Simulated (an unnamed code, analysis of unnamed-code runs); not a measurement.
# Vibrations at O_Si (A centre) in Si (Fd-3m)

Aim: the vibrational modes that O_Si (A centre) brings to Si (Fd-3m) at charge −1. Model: a cell of 64 host atoms with 1 Si taken out and 1 O put in, relaxed beforehand.

Method: plane-wave PAW DFT, PBE; finite-displacement force constants among the atoms nearest to a defect, the others at rest, in the unnamed code.

## (1) The structure

The cell holds 64 atoms: 63 Si and 1 O. Its edges and angles: a = 10.940 Å, b = 10.940 Å, c = 10.940 Å, α = 90.0°, β = 90.0°, γ = 90.0°. It derives from Si (space group Fd-3m). Nearest the centre at fractional (0.500, 0.500, 0.500): O57 at 0.96 Å, Si38 at 2.16 Å, Si16 at 2.19 Å, Si61 at 2.45 Å, Si23 at 2.46 Å, Si51 at 3.64 Å, Si27 at 3.67 Å, Si44 at 3.84 Å. The cell carries charge −1.

The cell's shortest repeat is 10.9 Å.

## (2) Vibrational modes, charge −1, moment 1

Forces under small displacements give the force constants. A mode that lives on the defect needs only the atoms around it, at up to six displacements each.

The 14 atoms nearest to the defect's starting centre are displaced in turn, the others stay at rest.

The choice cuts a shell of neighbours at 3.90 Å, so modes on the outermost atoms depend on the cut, which can also split degenerate modes.

phon.qm1_M1/input.yaml

```yaml
crystal:
  lattice:
    - [10.93964194, 0.0, 0.0]
    - [0.0, 10.93964194, 0.0]
    - [0.0, 0.0, 10.93964194]
  atoms:
    - { symbol: Si, position: [-0.00157302938, 0.00231545933, 0.00045358544] }
    - { symbol: Si, position: [-0.0030014261, 0.25427323818, 0.25023317025] }
    - { symbol: Si, position: [0.24574894642, -0.00116325787, 0.24775676474] }
    - { symbol: Si, position: [0.24822359011, 0.25427166616, -0.00098602562] }
    - { symbol: Si, position: [0.12255070642, 0.12896820463, 0.12456967377] }
    - { symbol: Si, position: [0.12386900309, 0.37778467454, 0.37504089017] }
    - { symbol: Si, position: [0.37077654034, 0.12272299571, 0.3727911534] }
    - { symbol: Si, position: [0.3730268891, 0.37778720061, 0.12587792782] }
    - { symbol: Si, position: [-0.00153050549, 0.00487825816, 0.50047010066] }
    - { symbol: Si, position: [-0.00014818175, 0.25427325598, 0.75063939862] }
    - { symbol: Si, position: [0.24892821923, 0.00257731524, 0.74996989839] }
    - { symbol: Si, position: [0.24955172204, 0.25118672246, 0.4972829793] }
    - { symbol: Si, position: [0.12467168667, 0.12938605502, 0.62588852829] }
    - { symbol: Si, position: [0.12886814831, 0.38022476564, 0.8699986981] }
    - { symbol: Si, position: [0.37300953242, 0.12935378425, 0.87425563363] }
    - { symbol: Si, position: [0.39248371395, 0.36927501265, 0.60642182477] }
    - { symbol: Si, position: [-0.00154734436, 0.50246657619, 0.00046289716] }
    - { symbol: Si, position: [-0.00358217919, 0.75082636642, 0.25123011712] }
    - { symbol: Si, position: [0.24943532783, 0.50332911781, 0.25144841978] }
    - { symbol: Si, position: [0.2492016051, 0.75084037261, -0.00154358995] }
    - { symbol: Si, position: [0.12376280609, 0.62798979728, 0.12578989165] }
    - { symbol: Si, position: [0.12051379164, 0.87740021045, 0.37527005235] }
    - { symbol: Si, position: [0.37096174568, 0.63361357325, 0.37297470139] }
    - { symbol: Si, position: [0.37326935606, 0.87741717446, 0.12251951359] }
    - { symbol: Si, position: [-0.0015670268, 0.50206549621, 0.50044333415] }
    - { symbol: Si, position: [0.00041034432, 0.75081256295, 0.74965789074] }
    - { symbol: Si, position: [0.26196537506, 0.49881344213, 0.73690938698] }
    - { symbol: Si, position: [0.24813401972, 0.75422607846, 0.49862698429] }
    - { symbol: Si, position: [0.1268536551, 0.62622504473, 0.62372419065] }
    - { symbol: Si, position: [0.12377588322, 0.87727082199, 0.87506916554] }
    - { symbol: Si, position: [0.37513879561, 0.62621727006, 0.87203522188] }
    - { symbol: Si, position: [0.37368687717, 0.87724166463, 0.62515542909] }
    - { symbol: Si, position: [0.49845130042, 0.00487561965, 0.0004521283] }
    - { symbol: Si, position: [0.49525848868, 0.25116278031, 0.251539633] }
    - { symbol: Si, position: [0.7479639895, 0.00257439979, 0.25093734603] }
    - { symbol: Si, position: [0.74863361029, 0.25427650179, 0.00187093531] }
    - { symbol: Si, position: [0.6238716019, 0.12936980591, 0.12666630628] }
    - { symbol: Si, position: [0.60446610509, 0.36923115959, 0.39443628368] }
    - { symbol: Si, position: [0.87226194704, 0.12934030761, 0.37502657036] }
    - { symbol: Si, position: [0.86800021855, 0.38023384208, 0.13087289315] }
    - { symbol: Si, position: [0.49843790545, 0.00139741683, 0.50044040465] }
    - { symbol: Si, position: [0.50157483122, 0.25114336934, 0.74934081042] }
    - { symbol: Si, position: [0.751139574, -0.00117094258, 0.75314420214] }
    - { symbol: Si, position: [0.74735364974, 0.25112606791, 0.5035975461] }
    - { symbol: Si, position: [0.62610062419, 0.12271594794, 0.62811176618] }
    - { symbol: Si, position: [0.62380275029, 0.37776101844, 0.87500009781] }
    - { symbol: Si, position: [0.87431867379, 0.12896861459, 0.8763350964] }
    - { symbol: Si, position: [0.87299555383, 0.37776646224, 0.62581284002] }
    - { symbol: Si, position: [0.49843012846, 0.50206363541, 0.00044677036] }
    - { symbol: Si, position: [0.49660298336, 0.75423360231, 0.25013723687] }
    - { symbol: Si, position: [0.73491210225, 0.49880959704, 0.26396987358] }
    - { symbol: Si, position: [0.74763214339, 0.75080159769, 0.00244716391] }
    - { symbol: Si, position: [0.62170286467, 0.62621553221, 0.12889024048] }
    - { symbol: Si, position: [0.62315061197, 0.87723352798, 0.37569390121] }
    - { symbol: Si, position: [0.87000217785, 0.6262072429, 0.3771629929] }
    - { symbol: Si, position: [0.87305261481, 0.87726334554, 0.12579672599] }
    - { symbol: O, position: [0.49859974283, 0.41268959559, 0.50055044069] }
    - { symbol: Si, position: [0.50020268167, 0.75426467368, 0.75077304861] }
    - { symbol: Si, position: [0.74751528176, 0.50324815274, 0.74952433685] }
    - { symbol: Si, position: [0.7487787292, 0.7542778091, 0.50222700985] }
    - { symbol: Si, position: [0.62616845482, 0.63378822633, 0.62817733605] }
    - { symbol: Si, position: [0.62361593511, 0.87739840199, 0.87835985402] }
    - { symbol: Si, position: [0.8731259053, 0.62798191902, 0.87515070364] }
    - { symbol: Si, position: [0.87636364447, 0.87741735108, 0.62561894697] }
  host:
    repeats: [2, 2, 2]
    atoms:
      - { symbol: Si, position: [0.0, 0.0, 0.0] }
      - { symbol: Si, position: [0.0, 0.5, 0.5] }
      # ... 6 more atoms of the perfect host
total_charge: -1
basis:
  ecutwfc: 420
  xc_grid: 2
hamiltonian:
  xc: pbe
kpoints:
  mp_grid: { grid: [1, 1, 1] }
magnetization:
  spin_polarized: true
  initial_magnetization: 1
  spin_locking: { lock_magnetization: hard }
scf:
  occupations: { method: fermi_dirac, width: 0.01 }
  max_iter: 80
output: {}
checkpoint:
  read: "../qm1_M1.relax_smeared.run"
  write: "../phon.qm1_M1.run"
  compress: false
  write_wavefunctions: false
  write_every: 100000
phonons:
  supercell: [1, 1, 1]
  displaced_sites: [11, 15, 18, 22, 26, 33, 37, 41, 43, 50, 56, 58, 59, 60]
```

The run is started by

```sh
$ dft run input.yaml --threads 4 --pin off --max-ram 8478MiB --backend cpu --events-out ev --progress --plain --runs-dir out
```

Numbers of over 12 decimals in the logs are rounded to 6 here.

Output:

```text
[... repeated set-up lines and file paths are left out, and long positions are rounded to six places ...]
Engine: dft, aarch64-unknown-linux-gnu
Pseudopotentials: kind: paw
Pseudopotential: Si, paw, valence charge 4, recommended cutoff 420 eV (normal), Si.paw
Pseudopotential: O, paw, valence charge 6, recommended cutoff 420 eV (normal), O.paw
Functional definition: PBE
  parameter kappa = 0.804
  parameter beta = 0.066725
  exchange = pbe_x(kappa = kappa, mu = beta*pi^2/3)
  correlation = pbe_c(beta = beta)
Crystal: 64 atoms, lattice volume = 1309.210 Å³
Basis set: ecut = 420 eV, 25677 PW (Γ), exchange–correlation on 150×150×150 points (8 copies of the dense FFT grid, shifted against one another)
Bands: 194, of which v1, the nominal top of the filled ones, is band 130 counted from 1 (129 counted from 0)
Symmetry: 1 space group operations
k-points: 1
Non-local potential: Si, projectors of the file, l = 0: 2, l = 1: 2, l = 2: 2
Non-local potential: O, projectors of the file, l = 0: 2, l = 1: 2, l = 2: 1
PAW form: soft (Blöchl's): semilocal exchange-correlation on the pseudo side does not see the compensation charge
PAW one-centre angular grid: Si, 110 points (default); XC on 64 Gauss nodes
PAW one-centre angular grid: O, 110 points (default); XC on 64 Gauss nodes
Initial density: read from a saved state, or passed on in memory by an earlier SCF of this step, an earlier step, the calling program or the single point that the run made first
Stability of the state it starts from, as read at its close in the collinear treatment: not read negative (Ritz values of 1 − χ₀K, real part plus size of imaginary part, from 1.0 to 1.3, by its mixing steps under no symmetry); [...]
Starting moments: Σ|m| = 1 μB on 64 of 64 sites; this step starts from the density that it was given
Initial wavefunctions: those read from a saved state, or passed on in memory by an earlier step or the calling program
Functional: x = pbe(κ = 0.804, μ = 0.219515), c = pbe(β = 0.066725)
iter 1 solved again at ethr=1.00e-12 eV; its pass at ethr=3.10e-3 eV (dr2=1.12e-9 eV) is discarded
SCF iter   1: F=—  HF=-40609.487871 eV  |F-HF|=—  |Δ(HF+E_count)|=         —  Δρ=1.34e-7 (↑1.34e-7 ↓1.23e-7)  dr2=1.09e-9  dr2_m=7.66e-11  M=1.000 μB ∫|m|=1.272 μB  β_m=0.30  ethr=1.00e-12  ⟨swp⟩=3.0  Hψ=1366  notcnv=0
preconditioner: auto → Resta (q_TF=auto, 2.083 Å⁻¹)  ε∞=5.4  [insulator: Δε(μ)=0.183 eV  Ē_g=7.805 eV  σ=0.010 eV  W_gap=1.00  n_scr=202 (ndim 8)  ℏωp=16.5 eV  f_vac=0.000  D(μ)=0.02/eV (n_scr^D=0)  ε∞_Penn≈5.4]
spin=Collinear: Resta preconditioning applied to the charge; magnetization (m = ρ↑ − ρ↓) channel mixes plain (no charge-response kernel on spin).
SCF iter   2: F=—  HF=-40609.487871 eV  |F-HF|=—  |Δ(HF+E_count)|=  2.84e-10  Δρ=1.10e-7 (↑1.10e-7 ↓9.49e-8)  dr2=5.63e-10  dr2_m=5.34e-11  M=1.000 μB ∫|m|=1.272 μB  β_m=0.65  ethr=1.00e-12  ⟨swp⟩=1.0  Hψ=388  notcnv=0
SCF iter   3: F=—  HF=-40609.487871 eV  |F-HF|=—  |Δ(HF+E_count)|=  6.33e-10  Δρ=3.65e-8 (↑3.65e-8 ↓3.53e-8)  dr2=6.33e-11  dr2_m=7.24e-12  M=1.000 μB ∫|m|=1.272 μB  β_m=0.75  ethr=1.00e-12  ⟨swp⟩=2.0  Hψ=527  notcnv=0
SCF iter   4: F=-40609.487871 eV  HF=-40609.487871 eV  |F-HF|=7.28e-12  |Δ(HF+E_count)|=  9.46e-11  Δρ=1.58e-8 (↑1.58e-8 ↓1.46e-8)  dr2=8.90e-12  dr2_m=6.65e-13  M=1.000 μB ∫|m|=1.272 μB  ethr=1.00e-12  ⟨swp⟩=5.0  Hψ=1098  notcnv=0
SCF 1 converged in 4 iterations: F = -40609.487871 eV  dr2 = 8.90e-12
[...]
SCF 2 converged in 9 iterations: F = -40609.487833 eV  dr2 = 7.21e-13
[...]
SCF 3 converged in 4 iterations: F = -40609.487832 eV  dr2 = 1.36e-12
[...]
SCF 4 converged in 9 iterations: F = -40609.487830 eV  dr2 = 2.68e-12
[...]
SCF 5 converged in 4 iterations: F = -40609.487836 eV  dr2 = 2.37e-12
[...]
SCF 84 converged in 9 iterations: F = -40609.487829 eV  dr2 = 2.15e-12
[...]
SCF 85 converged in 4 iterations: F = -40609.487832 eV  dr2 = 1.93e-12
SCF converged after 4 iterations
Stability checked in part: among states of this total moment the steps that led to this state did not find it unstable. No probe was made; neither looks for a lower state of another moment (fixed_total_moment; see scf.lower_state_search)
Magnetization: 1.0000 μB (130.0000 up, 129.0000 down)
Absolute magnetization: 1.2779 μB (∫|ρ↑−ρ↓|, with the PAW one-centre terms)
Spin contamination: 0.0114 ħ² per cell (⟨S²⟩ above its minimum at these occupations)
Per-site moments (μB) at R_I (Å): [(6.168758066130492e-5, 0.976739), (0.00123778, 0.975608), (0.00325059, 0.974276), [... 61 left out ...]
Free energy (F): -40609.487871 eV
Harris-Foulkes:  -40609.487871 eV  (|F-HF|=7.28e-12)
Internal energy: -40609.487850 eV  (E = F + TS)
E sigma→0 (E₀):  -40609.487860 eV
Entropy (-TS):   -0.000021 eV (-0.000 meV/atom)
Fermi energy:    6.576299 (↑ 6.578103, ↓ 6.301912) eV
--- Per-component energies (eV) ---
  E_band       = 224.852886
  E_kinetic    = 2725.466791
  E_local      = -2424.256240  (includes V_loc(G=0)·N_el)
  E_nonlocal   = 1675.922608
  E_hartree    = 739.945287
  E_xc         = -3549.835746
  E_vxc        = -3038.277815  (∫ρ·V_xc dr)
  E_paw        = -32465.311847  (= ΣΔE_a)
  E_vpaw       = -193.895814  (= ΣTr[D̂ρ^β])
  E_aug_tail   = 0.002846  (compensation charges beyond the density's cutoff)
  E_ewald      = -7311.421548
  E_smearing   = -0.000021  (= −TS)
  E_closure    = -0.000000  (closes the sum)
  E_deformation_potential = -12.184791  (in the stress; not in F)
  Σ components = -40609.487871   (vs F -40609.487871, Δ=0.00e0)
--- Forces (eV/Å), atoms counted from 1 ---
  atom   1  Si     0.00058868     0.00047920    -0.00057789
  atom   2  Si     0.00103287     0.00032375     0.00074744
  [... 13 atoms left out ...]
  atom  16  Si     0.00037184     0.00089558    -0.00041412
  [... 6 atoms left out ...]
  atom  23  Si    -0.00060089    -0.00207585    -0.00063870
  [... 3 atoms left out ...]
  atom  27  Si    -0.00043873     0.00195655     0.00135444
  [... 6 atoms left out ...]
  atom  34  Si     0.00087606    -0.00082487    -0.00070848
  [... 3 atoms left out ...]
  atom  38  Si    -0.00228502     0.00110163     0.00252729
  [... 5 atoms left out ...]
  atom  44  Si     0.00071799    -0.00093219    -0.00088657
  [... 6 atoms left out ...]
  atom  51  Si     0.00089240     0.00148896    -0.00066966
  [... 5 atoms left out ...]
  atom  57  O     -0.00088567     0.00074842    -0.00094210
  [... 1 atom left out ...]
  atom  59  Si    -0.00082112     0.00056605    -0.00036422
  [... 1 atom left out ...]
  atom  61  Si    -0.00177802    -0.00215649    -0.00221953
  [... 3 atoms left out ...]
  max |Σ_I F_I| component: 4.64e-7 eV/Å
--- Band table (eV) ---
  k-point 0 ↑: bands = ["-14.1068", "-5.8263", "-4.8698", "-4.8221", [... 186 left out ...] "10.6447", "10.6529", "10.6563", "10.6715"]
  k-point 0 ↓: bands = ["-14.1062", "-5.8151", "-4.8666", "-4.8091", [... 186 left out ...] "10.6569", "10.6644", "10.6653", "10.6783"]
--- Phonons: 84 displaced members + reference (amplitude 0.0025 Å, Σ member SCF iterations 530) ---
  symmetry images taken by strict's conditions (phonons.symmetry_images: auto; settled by no image being taken that strict refuses)
  force constants formed among 14 of 64 sites (Si 11, Si 15, Si 18, Si 22, Si 26, Si 33, Si 37, Si 41, Si 43, Si 50, O 56, Si 58, Si 59, Si 60); the other 50 at rest. The modes move the named sites alone.
  the frequencies, the zero-point energy and the sums are of the block with the acoustic sum rule laid on its rows. Row sums over every site: 3.4e-4 eV/Å² at the most
  transpose residual: 1.2e-4 eV/Å²
  largest component of a force at the reference: 2.5e-3 eV/Å on a named site, 2.1e-3 eV/Å on a site at rest
  frequencies among the named sites at Γ of the cell (cm⁻¹): 114.43 123.25 141.38 148.96 167.05 185.01 207.01 209.83 221.19 228.79 246.00 279.08 302.80 311.03 334.69 335.33 335.90 337.87 338.77 343.43 344.12 344.58 347.09 353.34 353.53 356.34 356.97 358.69 [...]
  unstable modes among the named sites: 0
  frequencies as built, with no sum rule (cm⁻¹): 114.43 123.25 141.38 148.96 167.05 185.01 207.01 209.83 221.19 228.79 246.00 279.08 302.80 311.03 334.69 335.34 335.90 337.87 338.77 343.43 344.12 344.58 347.09 353.34 353.53 356.34 356.97 358.69 359.72 363.39 [...]
  zero-point energy: 0.865511 eV/cell   skipped modes (ω ≤ 0): 0
  not written: the harmonic force-constant file, the file of eigenvectors (these modes' are written with the force constants), the density of states and the dispersion, which are of every site
```

Elapsed: 16 min, on 4 threads of Arm Neoverse V2, shared host; peak memory 1.9 GiB; 60 min of CPU time.

Frequencies (cm⁻¹): 114, 123, 141, 149, 167, 185, 207, 210, 221, 229, 246, 279, 303, 311, 335, 335, 336, 338, 339, 343, 344, 345, 347, 353, 354, 356, 357, 359, 360, 363, 368, 368, 371, 417, 428, 429, 430, 456, 474, 478, 508, 786.

The highest modes, neighbours within 0.3 cm⁻¹ together, with the atoms that hold the largest share of the mass-weighted motion:

| mode (cm⁻¹) | modes | mostly on | share |
| --- | --- | --- | --- |
| 786 | 1 | O57 | 0.77 |
| 508 | 1 | 2 Si atoms | 0.85 |
| 478 | 1 | 6 Si atoms | 0.99 |
| 474 | 1 | 6 Si atoms | 0.99 |
| 456 | 1 | 3 Si atoms | 0.99 |
| 430 | 1 | 10 Si atoms | 1.00 |
| 429 | 1 | 5 Si atoms | 0.94 |
| 428 | 1 | 10 Si atoms | 0.98 |
| 417 | 1 | 3 Si atoms | 0.94 |
| 371 | 1 | 2 Si atoms | 0.91 |
| 368 | 2 | 6 Si atoms | 0.88 |

Displacements in the mode at 786 cm⁻¹, the longest set to 1:

| atom | x | y | z |
| --- | --- | --- | --- |
| O57 | -0.71 | 0.00 | 0.71 |
| Si16 | 0.19 | 0.09 | -0.19 |
| Si38 | 0.19 | -0.09 | -0.19 |
| Si42 | 0.02 | 0.00 | 0.00 |
| Si44 | 0.00 | 0.00 | -0.02 |
| Si34 | 0.02 | 0.00 | 0.00 |
| Si12 | 0.00 | 0.00 | -0.02 |

The same force constants with one atom's mass changed (harmonic; one of equivalent atoms and modes; a selection: the three modes with most weight on each atom were tried, and rows pass where the shift fits the atom's share).

| atom | mass (u) | new mass (u) | mode (cm⁻¹) | with the new mass (cm⁻¹) | old over new |
| --- | --- | --- | --- | --- | --- |
| O57 | 15.999 | 17.999 | 786 | 751 | 1.046 |
| O57 | 15.999 | 17.999 | 167 | 164 | 1.020 |
| O57 | 15.999 | 17.999 | 141 | 138 | 1.028 |
| Si38 | 28.085 | 29.974 | 508 | 501 | 1.014 |
| Si38 | 28.085 | 29.974 | 149 | 147 | 1.011 |

## (3) What came out

| Property | Result |
| --- | --- |
| atoms displaced | 14 |
| highest modes | 786, 508, 478, 474 cm⁻¹ |
| highest mode lies on | O57, share 0.77 |

What this shows: The highest mode among the displaced atoms lies at 786 cm⁻¹, with a share of 0.77 on O57. More than 3 % above the host's highest zone-centre mode (503 cm⁻¹, from a linear-response run of the host's unit cell, which may be at another functional or a lower cutoff, so it is good to some per cent) lie 786 cm⁻¹ (O57). A mode above the host's spectrum can't spread into the crystal, and holding atoms can only lower the highest mode, so that one is local unless the host has higher modes off the zone centre. In the relaxed cell the nearest neighbours of O57 are Si16 at 1.71 Å, Si38 at 1.71 Å and Si23 at 3.12 Å. Limits: harmonic modes at zero temperature, the far atoms held, one cell of 64 atoms sampled at the zone centre, and PBE's own bond lengths, which move frequencies by a few per cent.

[Logs are printed without paths, hosts, clocks, repeated set-up lines and the standing remarks that a program may print on its own settings, such as how far it seeks lower states.]

[Hosts, paths, dates, database ids (printed as entryN), source tags and the programs' standing remarks are cut or masked in the printed files.]

[For some hosts the program warned that the k-mesh of the response run may be too coarse for force constants and the static dielectric constant; such warnings are not shown here.]
